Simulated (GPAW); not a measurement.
# O K-edge XANES of Sr2Ti2O5 (Cmmm), part 3 of 5

How do site, polarisation and core hole shape the O K edge of Sr2Ti2O5 (Cmmm)?

GPAW 26.7.0; X-ray absorption from dipole matrix elements to empty bands, plane-wave PAW LDA+U.

So far. Step 4 (Spectrum without a core hole, O atom 6): Main maxima below 24 eV (height): 1.5 eV (1.79), 5.1 eV (2.17), 12.2 eV (1.20) and 18.0 eV (0.84). 

### 6. Spectrum with XCH, O atom 5

The holes are 6.8 Å apart. In GPAW the data set carries the hole's charge, so charge=0 means a charged cell and charge=-1 a neutral one. The excited electron is kept in the cell, where it fills the lowest empty states and screens the hole. After the field has converged, empty bands are computed with the density fixed and the dipole matrix elements are summed.

Contents of xas.py:

```python
import numpy as np
from ase import Atoms
from ase.parallel import parprint, paropen
from gpaw import GPAW, PW, FermiDirac, Mixer, MixerDif, setup_paths
from gpaw.test import gen
setup_paths.insert(0, '.')
gen('O', name='fch1s', xcname='LDA', corehole=(1, 0, 1), write_xml=True)
from gpaw.mpi import world
world.barrier()

atoms = Atoms('Sr4Ti4O10',
    cell=[[3.90773, -3.975337, 3.940037],
     [3.90773, 3.975337, 3.940037],
     [-3.90773, 3.975337, 3.940037]],
    scaled_positions=[[0.746496, 0.753504, 0.5],
     [0.246496, 0.753504, 0],
     [0.253504, 0.246496, 0.5],
     [0.753504, 0.246496, 0],
     [0.25, 0.249601, 0.000399],
     [0.75, 0.249601, 0.500399],
     [0.25, 0.750399, 0.499601],
     [0.75, 0.750399, 0.999601],
     [0.25, 0, 0.25],
     [0.75, 0, 0.75],
     [0, 0.274803, 0.725197],
     [0.5, 0.274803, 0.225197],
     [0, 0.725197, 0.274803],
     [0.5, 0.725197, 0.774803],
     [0.5, 0, 0],
     [0, 0, 0.5],
     [0, 0.5, 0],
     [0.5, 0.5, 0.5]],
    pbc=True)
atoms.calc = calc = GPAW(legacy_gpaw=True, mode=PW(500, force_complex_dtype=True), xc='LDA', setups={'Ti': ':d,3', 8: 'fch1s'},
    kpts={'size': (3, 3, 3), 'gamma': True}, occupations=FermiDirac(0.1),
    charge=-1, mixer=Mixer(0.05, 8, 50), maxiter=150,
    convergence={'density': 0.0001, 'eigenstates': 1e-6}, txt='scf.txt')
energy = atoms.get_potential_energy() + calc.get_reference_energy()
ef = calc.get_fermi_level()
out = dict(energy=energy, fermi=ef, forces=atoms.get_forces().tolist())
parprint(f'all-electron energy {energy:.4f} eV, Fermi level {ef:.4f} eV')
ev = np.array([[calc.get_eigenvalues(k, s) for k in range(len(calc.get_ibz_k_points()))] for s in range(calc.get_number_of_spins())])
out['homo'], out['lumo'], out['counts'] = ev[ev < ef].max(), ev[ev > ef].min(), sorted(set((ev < ef).sum((0, 2)).tolist()))
out['filled'] = (ev[:, 0] < ef).sum(1).tolist()

from ase.units import Ha
from gpaw.xas import dipole_matrix_elements
nb = int(calc.get_number_of_electrons() / 2) + 168
top, nb = nb, nb + 8 + nb // 12
nscf = calc.fixed_density(kpts={'size': (4, 4, 4), 'gamma': True}, nbands=nb,
    convergence={'bands': top, 'eigenstates': 5e-3}, maxiter=60, txt='nscf.txt')
cell = atoms.cell.array
ops = [cell.T @ U.T @ np.linalg.inv(cell.T) for U in nscf.wfs.kd.symmetry.op_scc]
E = np.arange(-6, 34, 0.1)
fwhm = np.interp(E, [4, 25], [0.9, 3.5])
Y, X, zero, highest = 0, 0, 1e9, 1e9
for spin in range(nscf.get_number_of_spins()):
    wfs = nscf.wfs
    mine = wfs.bd.get_slice()  # this rank's bands
    A = dipole_matrix_elements(wfs.setups[8])
    eps = np.zeros((wfs.kd.nibzkpts, nb))
    d = np.zeros((3, A.shape[1], wfs.kd.nibzkpts, nb), complex)
    for kpt in wfs.kpt_u:
        if kpt.s == spin and 8 in kpt.P_ani:
            eps[kpt.k, mine] = kpt.eps_n * Ha
            d[:, :, kpt.k, mine] = (kpt.weight * wfs.nspins / 2) ** 0.5 * np.inner(A, kpt.P_ani[8])
    world.sum(eps)
    world.sum(d)
    T = np.einsum('amkn,bmkn->abkn', d, d.conj()).real
    T = sum(np.einsum('ai,ijkn,bj->abkn', R, T, R) for R in ops) / len(ops)
    empty = eps > ef
    zero, highest = min(zero, eps[empty].min()), min(highest, eps[:, top - 1].min())
    lines = [(eps, T, empty)] if spin == 0 else lines + [(eps, T, empty)]
for eps, T, empty in lines:
    f = np.einsum('aakn->akn', T).reshape(3, -1)
    x = eps.ravel() - zero
    w = np.interp(x, E, fwhm) / 2.35482
    g = np.exp(-0.5 * ((E[:, None] - x) / w) ** 2) / (w * (2 * np.pi) ** 0.5)
    Y = Y + (f * empty.ravel()) @ g.T
    X = X + (f * ~empty.ravel()) @ g.T
out.update(E=E.round(2).tolist(), xas=Y.tolist(), xes=X.tolist(), zero=zero, valid=highest - zero, nk=len(eps), nb=nb)
for i in range(0, len(E), 10):
    parprint(f'{E[i]:7.2f}', *(f'{v:10.3e}' for v in Y[:, i]))
import json
with paropen('out.json', 'w') as f:
    json.dump(out, f)
```

Command:

```sh
$ OMP_NUM_THREADS=1 mpirun -n 4 gpaw python xas.py
```

Numbers of over 12 decimals in the logs are rounded to 6 here.

The program printed:

```text
Input parameters:
  charge: -1
  convergence: {density: 0.0001,
                eigenstates: 1e-06}
  kpts: {gamma: True,
         size: (3, 3, 3)}
  maxiter: 150
  mixer: {backend: pulay,
          beta: 0.05,
          method: separate,
          nmaxold: 8,
          weight: 50}
  mode: {ecut: 500.0,
         force_complex_dtype: True,
         name: pw}
  occupations: {fixmagmom: False,
                name: fermi-dirac,
                width: 0.1}
  setups: {8: fch1s,
           Ti: :d,3}

Initialize ...

[... PAW data sets ...]

Reference energy: -458011.150450  # eV

Spin-paired calculation

[... convergence settings ...]
Symmetries present (total): 4
  [... symmetry matrices ...]

27 k-points: 3 x 3 x 3 Monkhorst-Pack grid
8 k-points in the irreducible part of the Brillouin zone
       k-points in crystal coordinates                weights
   0:     0.00000000    0.00000000    0.00000000          1/27
   1:     0.33333333   -0.33333333   -0.33333333          2/27
   2:     0.33333333    0.00000000   -0.33333333          4/27
   3:     0.33333333    0.00000000    0.00000000          4/27
   4:     0.33333333    0.00000000    0.33333333          8/27
   5:     0.33333333    0.33333333   -0.33333333          2/27
   6:     0.33333333    0.33333333    0.00000000          4/27
   7:     0.33333333    0.33333333    0.33333333          2/27

Wave functions: Plane wave expansion
  Cutoff energy: 500.000 eV
  Number of coefficients (min, max): 6198, 6239
  Pulay-stress correction: 0.000000 eV/Ang^3 (de/decut=0.000000)
  Using FFTW library
  Wavefunction extrapolation:
    Improved wavefunction reuse through dual PAW basis

Occupation numbers: Fermi-Dirac:
  width: 0.1000  # eV

Eigensolver
   Davidson(niter=2)

Densities:
  Coarse grid: 36*36*36 grid
  Fine grid: 72*72*72 grid
  Total Charge: 0.000000

Density mixing:
  Method: separate
  Backend: pulay
  Linear mixing parameter: 0.05
  old densities: 8
  Width of damping distribution: 1.1
  Damping of long wavelength oscillations: 50

[... Hamiltonian set-up ...]
Number of atoms: 18
Number of atomic orbitals: 112
Number of bands in calculation: 94
Number of valence electrons: 149
Bands to converge: occupied

... initialized

Initializing position-dependent things.

Density initialized from atomic densities
Creating initial wave functions:
  94 bands from LCAO basis set

                    Ti

                    O
                        Sr

                    Ti
                   O
           O O    TiO
              Sr        Sr

                  O
         O         O Sr
             O    Ti
                 O

Atomic positions and initial magnetic moments

Positions:
   0 Sr     3.907730    2.015528    7.880074    ( 0.0000,  0.0000,  0.0000)
   1 Sr     3.907730    2.015528    3.940037    ( 0.0000,  0.0000,  0.0000)
   2 Sr     0.000000    1.959809    3.940037    ( 0.0000,  0.0000,  0.0000)
   3 Sr     3.907730   -2.015528    3.940037    ( 0.0000,  0.0000,  0.0000)
   4 Ti     1.950747   -0.000000    1.970018    ( 0.0000,  0.0000,  0.0000)
   5 Ti     1.950747   -0.000000    5.910055    ( 0.0000,  0.0000,  0.0000)
   6 Ti     1.956983    3.975337    5.910055    ( 0.0000,  0.0000,  0.0000)
[...]
15 O     -1.953865    1.987669    1.970018    ( 0.0000,  0.0000,  0.0000)
  16 O      1.953865    1.987669    1.970018    ( 0.0000,  0.0000,  0.0000)
  17 O      1.953865    1.987669    5.910055    ( 0.0000,  0.0000,  0.0000)

Unit cell:
           periodic     x           y           z      points  spacing
  1. axis:    yes    3.907730   -3.975337    3.940037    36     0.1555
  2. axis:    yes    3.907730    3.975337    3.940037    36     0.1548
  3. axis:    yes   -3.907730    3.975337    3.940037    36     0.1541

  Lengths:   6.826240   6.826240   6.826240
  Angles:   69.843502 109.493719  71.233574

Effective grid spacing dv^(1/3) = 0.1738

iter:   1  -174.539849
iter:   2  -168.578559   -0.61  -1.02
iter:   3  -157.868399   -0.57  -1.09
iter:   4  -154.895826   -0.68  -1.26
iter:   5  -155.412805   -1.69  -1.41
iter:   6  -154.400015   -1.86  -1.42
iter:   7  -154.126651   -1.81  -1.50
iter:   8  -153.992358   -1.95  -1.69
iter:   9  -154.123867   -1.34  -1.97
iter:  10  -153.904857   -2.68  -2.00
iter:  11  -153.839910   -2.72  -2.27
iter:  12  -153.849804c  -3.20  -2.54
iter:  13  -153.836531c  -3.49  -2.59
iter:  14  -153.832612c  -3.77  -2.83
iter:  15  -153.833369c  -4.35  -3.13
iter:  16  -153.833497c  -4.75  -3.30
iter:  17  -153.833953c  -5.18  -3.43
iter:  18  -153.834244c  -5.02  -3.52
iter:  19  -153.834358c  -5.81  -3.77
iter:  20  -153.834523c  -6.14c -3.85
iter:  21  -153.834522c  -6.47c -3.91
iter:  22  -153.834567c  -6.69c -3.95
iter:  23  -153.834757c  -6.05c -4.04c

Converged after 23 iterations.

Dipole moment: (0.057783, -0.058782, -0.452434) |e|*Ang

Energy contributions relative to reference atoms: (reference = -458011.150450)

Kinetic:       +101.915837
Potential:     -113.639038
External:        +0.000000
XC:            -141.488234
Entropy (-ST):   -0.230354
Local:           -0.508145
SIC:             +0.000000
--------------------------
Free energy:   -153.949934
Extrapolated:  -153.834757

Showing only first 2 kpts
 Kpt  Band  Eigenvalues  Occupancy
  0    72      7.60001    1.99982
  0    73      7.92895    1.99528
  0    74      8.30785    1.81065
  0    75      8.33162    1.76579

  1    72      7.53875    1.99990
  1    73      8.12365    1.96739
  1    74      8.60269    0.66786
[...]
Fermi level: 8.53364

No gap
No difference between direct/indirect transitions

Forces in eV/Ang:
  0 Sr    0.00000   -0.56300    0.50903
  1 Sr    0.00000   -0.56300   -0.50903
  2 Sr    0.00000    0.56300    0.50903
  3 Sr    0.00000    0.56300   -0.50903
  4 Ti    3.85668    0.00000   -0.00000
  5 Ti    0.21334    0.00000    0.00000
  6 Ti   -3.85668    0.00000   -0.00000
[...]
15 O     0.46861   -0.38209    0.00000
 16 O    -0.46861   -0.38209    0.00000
 17 O     0.46861    0.38209    0.00000
Scalar-relativistic atomic LDA calculation for O (Oxygen, Z=8)
Core hole in 1s state (1s occupation: 1.0)
300 radial gridpoints.
|------------------------------------------------|
|------------------------------------------------|
[... the atom generator's iteration count ...]

Energy contributions:
-------------------------
Kinetic:      +54.046737
XC:            -5.876031
Potential:   -102.458324
-------------------------
Total:        -54.287618

state      eigenvalue         ekin         rmax
-----------------------------------------------
1s^1.0 :   -21.731873    30.611423        0.127
2s^2.0 :    -1.594915     4.066245        0.801
2p^4.0 :    -1.067100     3.825706        0.682
-----------------------------------------------
(units: Bohr and Hartree)

Generating PAW setup
Kinetic energy of the core from tauc = 30.636371
Cutoffs:
rc(s)=1.300
rc(p)=1.130
rc(d)=1.170
rc(vbar)=1.300
rc(comp)=1.260
rc(nct)=1.300

Kinetic energy of the core states: 30.611423
Charge: 1.0
Core electrons: 1.0
Valence electrons: 6.0
Pseudo-core charge: 0.000198
Shape function alpha=6.299
Pseudo-electron charge 5.280306
state    eigenvalue         norm
--------------------------------
2s(2) :    -1.594915     1.065643
*s    :    -0.594915
2p(4) :    -1.067100     0.787205
*p    :    -0.067100
*d    :     0.000000
--------------------------------

Diagonalizing with gridspacing h=0.050

state   all-electron     PAW
-------------------------------
2s:      -1.594915    -1.596334
2p:      -1.067100    -1.073375
*d:                   -0.060686
*f:                   -0.013559
-------------------------------
all-electron energy -458164.9852 eV, Fermi level 8.5336 eV
[...]
31.00  5.836e-05  5.853e-05  7.058e-05
  32.00  7.192e-05  6.677e-05  6.810e-05
  33.00  9.377e-05  7.004e-05  6.352e-05
```

Run time: 3.5 min. Hardware: 4 MPI ranks of Intel Xeon Platinum 8488C (Sapphire Rapids), shared host; peak memory 0.62 GiB.

The O K spectrum, O atom 5, excited-electron core hole (neutral cell) (energy from the lowest empty level; intensity scaled to a mean of 1 over the first 20 eV; polarised curves are means over the symmetry-equivalent atoms):

| E (eV) | isotropic | ε ∥ x | ε ∥ y | ε ∥ z |
| --- | --- | --- | --- | --- |
| -2.0 | 0.00 | 0.00 | 0.00 | 0.00 |
| -1.4 | 0.00 | 0.00 | 0.00 | 0.00 |
| -0.8 | 0.02 | 0.01 | 0.04 | 0.00 |
| -0.2 | 0.28 | 0.10 | 0.55 | 0.17 |
| 0.4 | 1.12 | 0.29 | 1.12 | 1.95 |
| 1.0 | 1.44 | 0.49 | 1.01 | 2.81 |
| 1.6 | 1.36 | 2.27 | 1.00 | 0.82 |
| 2.2 | 1.56 | 3.33 | 0.69 | 0.66 |
| 2.8 | 1.42 | 1.66 | 1.20 | 1.41 |
| 3.4 | 1.48 | 1.23 | 1.54 | 1.68 |
| 4.0 | 1.62 | 1.45 | 1.50 | 1.90 |
| 4.6 | 1.62 | 1.21 | 1.67 | 1.97 |
| 5.2 | 1.27 | 1.03 | 1.58 | 1.19 |
| 5.8 | 0.81 | 0.94 | 0.90 | 0.60 |
| 6.4 | 0.60 | 0.54 | 0.75 | 0.50 |
| 7.0 | 0.62 | 0.20 | 0.98 | 0.69 |
| 7.6 | 0.76 | 0.13 | 1.16 | 0.99 |
| 8.2 | 0.78 | 0.19 | 1.07 | 1.07 |
| 8.8 | 0.74 | 0.36 | 0.91 | 0.97 |
| 9.4 | 0.84 | 0.79 | 0.84 | 0.88 |
| 10.0 | 1.13 | 1.65 | 0.92 | 0.83 |
| 10.6 | 1.54 | 2.74 | 1.06 | 0.83 |
| 11.2 | 1.76 | 3.36 | 1.09 | 0.82 |
| 11.8 | 1.55 | 2.94 | 0.93 | 0.77 |
| 12.4 | 1.09 | 1.96 | 0.67 | 0.64 |
| 13.0 | 0.68 | 1.16 | 0.44 | 0.45 |
| 13.6 | 0.43 | 0.74 | 0.28 | 0.29 |
| 14.2 | 0.33 | 0.53 | 0.23 | 0.23 |
| 14.8 | 0.33 | 0.42 | 0.29 | 0.28 |
| 15.4 | 0.42 | 0.39 | 0.46 | 0.39 |
| 16.0 | 0.56 | 0.41 | 0.70 | 0.55 |
| 16.6 | 0.71 | 0.45 | 0.93 | 0.75 |
| 17.2 | 0.84 | 0.45 | 1.08 | 0.98 |
| 17.8 | 0.93 | 0.43 | 1.15 | 1.20 |
| 18.4 | 0.96 | 0.41 | 1.16 | 1.32 |
| 19.0 | 0.94 | 0.39 | 1.13 | 1.30 |
| 19.6 | 0.86 | 0.37 | 1.05 | 1.16 |
| 20.2 | 0.76 | 0.36 | 0.94 | 0.98 |
| 20.8 | 0.67 | 0.35 | 0.83 | 0.82 |
| 21.4 | 0.60 | 0.35 | 0.74 | 0.71 |
| 22.0 | 0.56 | 0.34 | 0.68 | 0.64 |
| 22.6 | 0.53 | 0.34 | 0.64 | 0.62 |
| 23.2 | 0.52 | 0.34 | 0.61 | 0.62 |
| 23.8 | 0.53 | 0.35 | 0.60 | 0.64 |
| 24.4 | 0.55 | 0.38 | 0.59 | 0.66 |
| 25.0 | 0.57 | 0.44 | 0.60 | 0.69 |
| 25.6 | 0.61 | 0.52 | 0.61 | 0.71 |
| 26.2 | 0.66 | 0.61 | 0.63 | 0.74 |
| 26.8 | 0.70 | 0.70 | 0.65 | 0.76 |
| 27.4 | 0.74 | 0.78 | 0.66 | 0.79 |
| 28.0 | 0.78 | 0.82 | 0.68 | 0.84 |
| 28.6 | 0.81 | 0.84 | 0.69 | 0.90 |
| 29.2 | 0.84 | 0.84 | 0.72 | 0.97 |
| 29.8 | 0.88 | 0.84 | 0.76 | 1.03 |
| 30.4 | 0.92 | 0.85 | 0.83 | 1.08 |
| 31.0 | 0.97 | 0.90 | 0.91 | 1.09 |
| 31.6 | 1.02 | 1.01 | 0.99 | 1.08 |

Main maxima below 24 eV (height): 0.8 eV (1.50), 2.1 eV (1.57), 4.4 eV (1.64), 7.9 eV (0.78), 11.2 eV (1.76) and 18.5 eV (0.96). 

The total-energy difference is 534.91 eV. One term is added: -8.83 eV, since the hole is spin-paired here and a spin-polarised one costs that much less in the free atom (computed apart). The photon energy is then 526.08 eV. The functional leaves an error in such absolute values: in the free atom LDA prices this hole 4.1 eV below PBE (computed apart), and PBE is itself good to a few eV.

### 7. Spectrum with XCH, O atom 6

The holes are 6.8 Å apart. The excited electron is kept in the cell, where it fills the lowest empty states and screens the hole. After the field has converged, empty bands are computed with the density fixed and the dipole matrix elements are summed.

Edit xas.py of step 6 so:

```diff
@@ -33,3 +33,3 @@
     pbc=True)
-atoms.calc = calc = GPAW(legacy_gpaw=True, mode=PW(500, force_complex_dtype=True), xc='LDA', setups={'Ti': ':d,3', 8: 'fch1s'},
+atoms.calc = calc = GPAW(legacy_gpaw=True, mode=PW(500, force_complex_dtype=True), xc='LDA', setups={'Ti': ':d,3', 10: 'fch1s'},
     kpts={'size': (3, 3, 3), 'gamma': True}, occupations=FermiDirac(0.1),
@@ -59,3 +59,3 @@
     mine = wfs.bd.get_slice()  # this rank's bands
-    A = dipole_matrix_elements(wfs.setups[8])
+    A = dipole_matrix_elements(wfs.setups[10])
     eps = np.zeros((wfs.kd.nibzkpts, nb))
@@ -63,5 +63,5 @@
     for kpt in wfs.kpt_u:
-        if kpt.s == spin and 8 in kpt.P_ani:
+        if kpt.s == spin and 10 in kpt.P_ani:
             eps[kpt.k, mine] = kpt.eps_n * Ha
-            d[:, :, kpt.k, mine] = (kpt.weight * wfs.nspins / 2) ** 0.5 * np.inner(A, kpt.P_ani[8])
+            d[:, :, kpt.k, mine] = (kpt.weight * wfs.nspins / 2) ** 0.5 * np.inner(A, kpt.P_ani[10])
     world.sum(eps)
```

The program printed:

```text
Input parameters:
  charge: -1
  convergence: {density: 0.0001,
                eigenstates: 1e-06}
  kpts: {gamma: True,
         size: (3, 3, 3)}
  maxiter: 150
  mixer: {backend: pulay,
          beta: 0.05,
          method: separate,
          nmaxold: 8,
          weight: 50}
  mode: {ecut: 500.0,
         force_complex_dtype: True,
         name: pw}
  occupations: {fixmagmom: False,
[...]
*p    :    -0.067100
*d    :     0.000000
--------------------------------

Diagonalizing with gridspacing h=0.050

state   all-electron     PAW
-------------------------------
2s:      -1.594915    -1.596334
2p:      -1.067100    -1.073375
*d:                   -0.060686
*f:                   -0.013559
-------------------------------
all-electron energy -458165.0791 eV, Fermi level 8.5315 eV
[...]
32.00  5.191e-05  7.393e-05  8.120e-05
  33.00  4.529e-05  6.405e-05  8.993e-05
[key lines of the parts left out:]
Converged after 20 iterations.
Dipole moment: (-0.410959, 0.007946, 0.007876) |e|*Ang
Free energy:   -154.041641
Fermi level: 8.53147
```

It took 3.3 min on 4 MPI ranks; peak memory 0.62 GiB.

The O K spectrum, O atom 6, excited-electron core hole (neutral cell) (energy from the lowest empty level; intensity scaled to a mean of 1 over the first 20 eV; polarised curves are means over the symmetry-equivalent atoms):

| E (eV) | isotropic | ε ∥ x | ε ∥ y | ε ∥ z |
| --- | --- | --- | --- | --- |
| -2.00 | 0.00 | 0.00 | 0.00 | 0.00 |
| -1.25 | 0.00 | 0.00 | 0.00 | 0.00 |
| -0.50 | 0.11 | 0.27 | 0.05 | 0.01 |
| 0.25 | 0.96 | 2.09 | 0.69 | 0.11 |
| 1.00 | 1.52 | 2.25 | 2.06 | 0.25 |
| 1.75 | 0.61 | 0.62 | 0.95 | 0.27 |
| 2.50 | 0.80 | 0.77 | 0.25 | 1.37 |
| 3.25 | 1.69 | 1.60 | 0.97 | 2.51 |
| 4.00 | 2.42 | 1.52 | 2.05 | 3.69 |
| 4.75 | 1.94 | 1.37 | 1.81 | 2.62 |
| 5.50 | 1.43 | 1.68 | 1.90 | 0.70 |
| 6.25 | 0.70 | 0.85 | 1.02 | 0.23 |
| 7.00 | 0.46 | 0.51 | 0.68 | 0.17 |
| 7.75 | 0.52 | 0.42 | 0.70 | 0.44 |
| 8.50 | 0.69 | 0.52 | 0.74 | 0.82 |
| 9.25 | 1.00 | 0.68 | 0.80 | 1.52 |
| 10.00 | 1.31 | 0.72 | 0.86 | 2.35 |
| 10.75 | 1.26 | 0.79 | 0.86 | 2.12 |
| 11.50 | 1.13 | 0.97 | 0.86 | 1.55 |
| 12.25 | 1.00 | 0.97 | 0.78 | 1.24 |
| 13.00 | 0.75 | 0.71 | 0.63 | 0.90 |
| 13.75 | 0.56 | 0.48 | 0.53 | 0.68 |
| 14.50 | 0.54 | 0.39 | 0.60 | 0.63 |
| 15.25 | 0.64 | 0.44 | 0.85 | 0.64 |
| 16.00 | 0.79 | 0.58 | 1.12 | 0.67 |
| 16.75 | 0.89 | 0.78 | 1.20 | 0.68 |
| 17.50 | 0.90 | 0.99 | 1.05 | 0.66 |
| 18.25 | 0.87 | 1.16 | 0.87 | 0.57 |
| 19.00 | 0.80 | 1.19 | 0.76 | 0.47 |
| 19.75 | 0.71 | 1.06 | 0.69 | 0.38 |
| 20.50 | 0.62 | 0.87 | 0.64 | 0.34 |
| 21.25 | 0.56 | 0.75 | 0.60 | 0.33 |
| 22.00 | 0.54 | 0.73 | 0.56 | 0.34 |
| 22.75 | 0.55 | 0.76 | 0.54 | 0.36 |
| 23.50 | 0.58 | 0.80 | 0.54 | 0.39 |
| 24.25 | 0.62 | 0.85 | 0.57 | 0.45 |
| 25.00 | 0.68 | 0.90 | 0.62 | 0.52 |
| 25.75 | 0.74 | 0.92 | 0.68 | 0.62 |
| 26.50 | 0.79 | 0.92 | 0.73 | 0.72 |
| 27.25 | 0.83 | 0.91 | 0.78 | 0.81 |
| 28.00 | 0.87 | 0.88 | 0.85 | 0.88 |
| 28.75 | 0.91 | 0.87 | 0.93 | 0.92 |
| 29.50 | 0.96 | 0.88 | 1.03 | 0.96 |
| 30.25 | 1.01 | 0.89 | 1.13 | 1.03 |
| 31.00 | 1.06 | 0.88 | 1.18 | 1.11 |

Main maxima below 24 eV (height): 0.9 eV (1.54), 4.1 eV (2.45), 10.2 eV (1.33) and 17.2 eV (0.90). 

The total-energy difference is 534.82 eV. With the free-atom term of -8.83 eV for this edge, the photon energy is 525.99 eV.

[end of part 3 of 5]

[Banner, clock and machine lines of the logs are left out without a mark of their own.]

[Logs are printed without paths, hosts, clocks, repeated set-up lines and the standing remarks that a program may print on its own settings, such as how far it seeks lower states.]

[Hosts, paths, dates, database ids (printed as entryN), source tags and the programs' standing remarks are cut or masked in the printed files.]

[Lists of maxima count a maximum above −3 eV only where it reaches 4 % of the highest in the window and stands out from its surroundings by 2 % of it (1.5 % where it reaches 55 %); shoulders and weaker maxima are passed over, and of the rest the first, up to two pre-edge ones and the few strongest are named.]
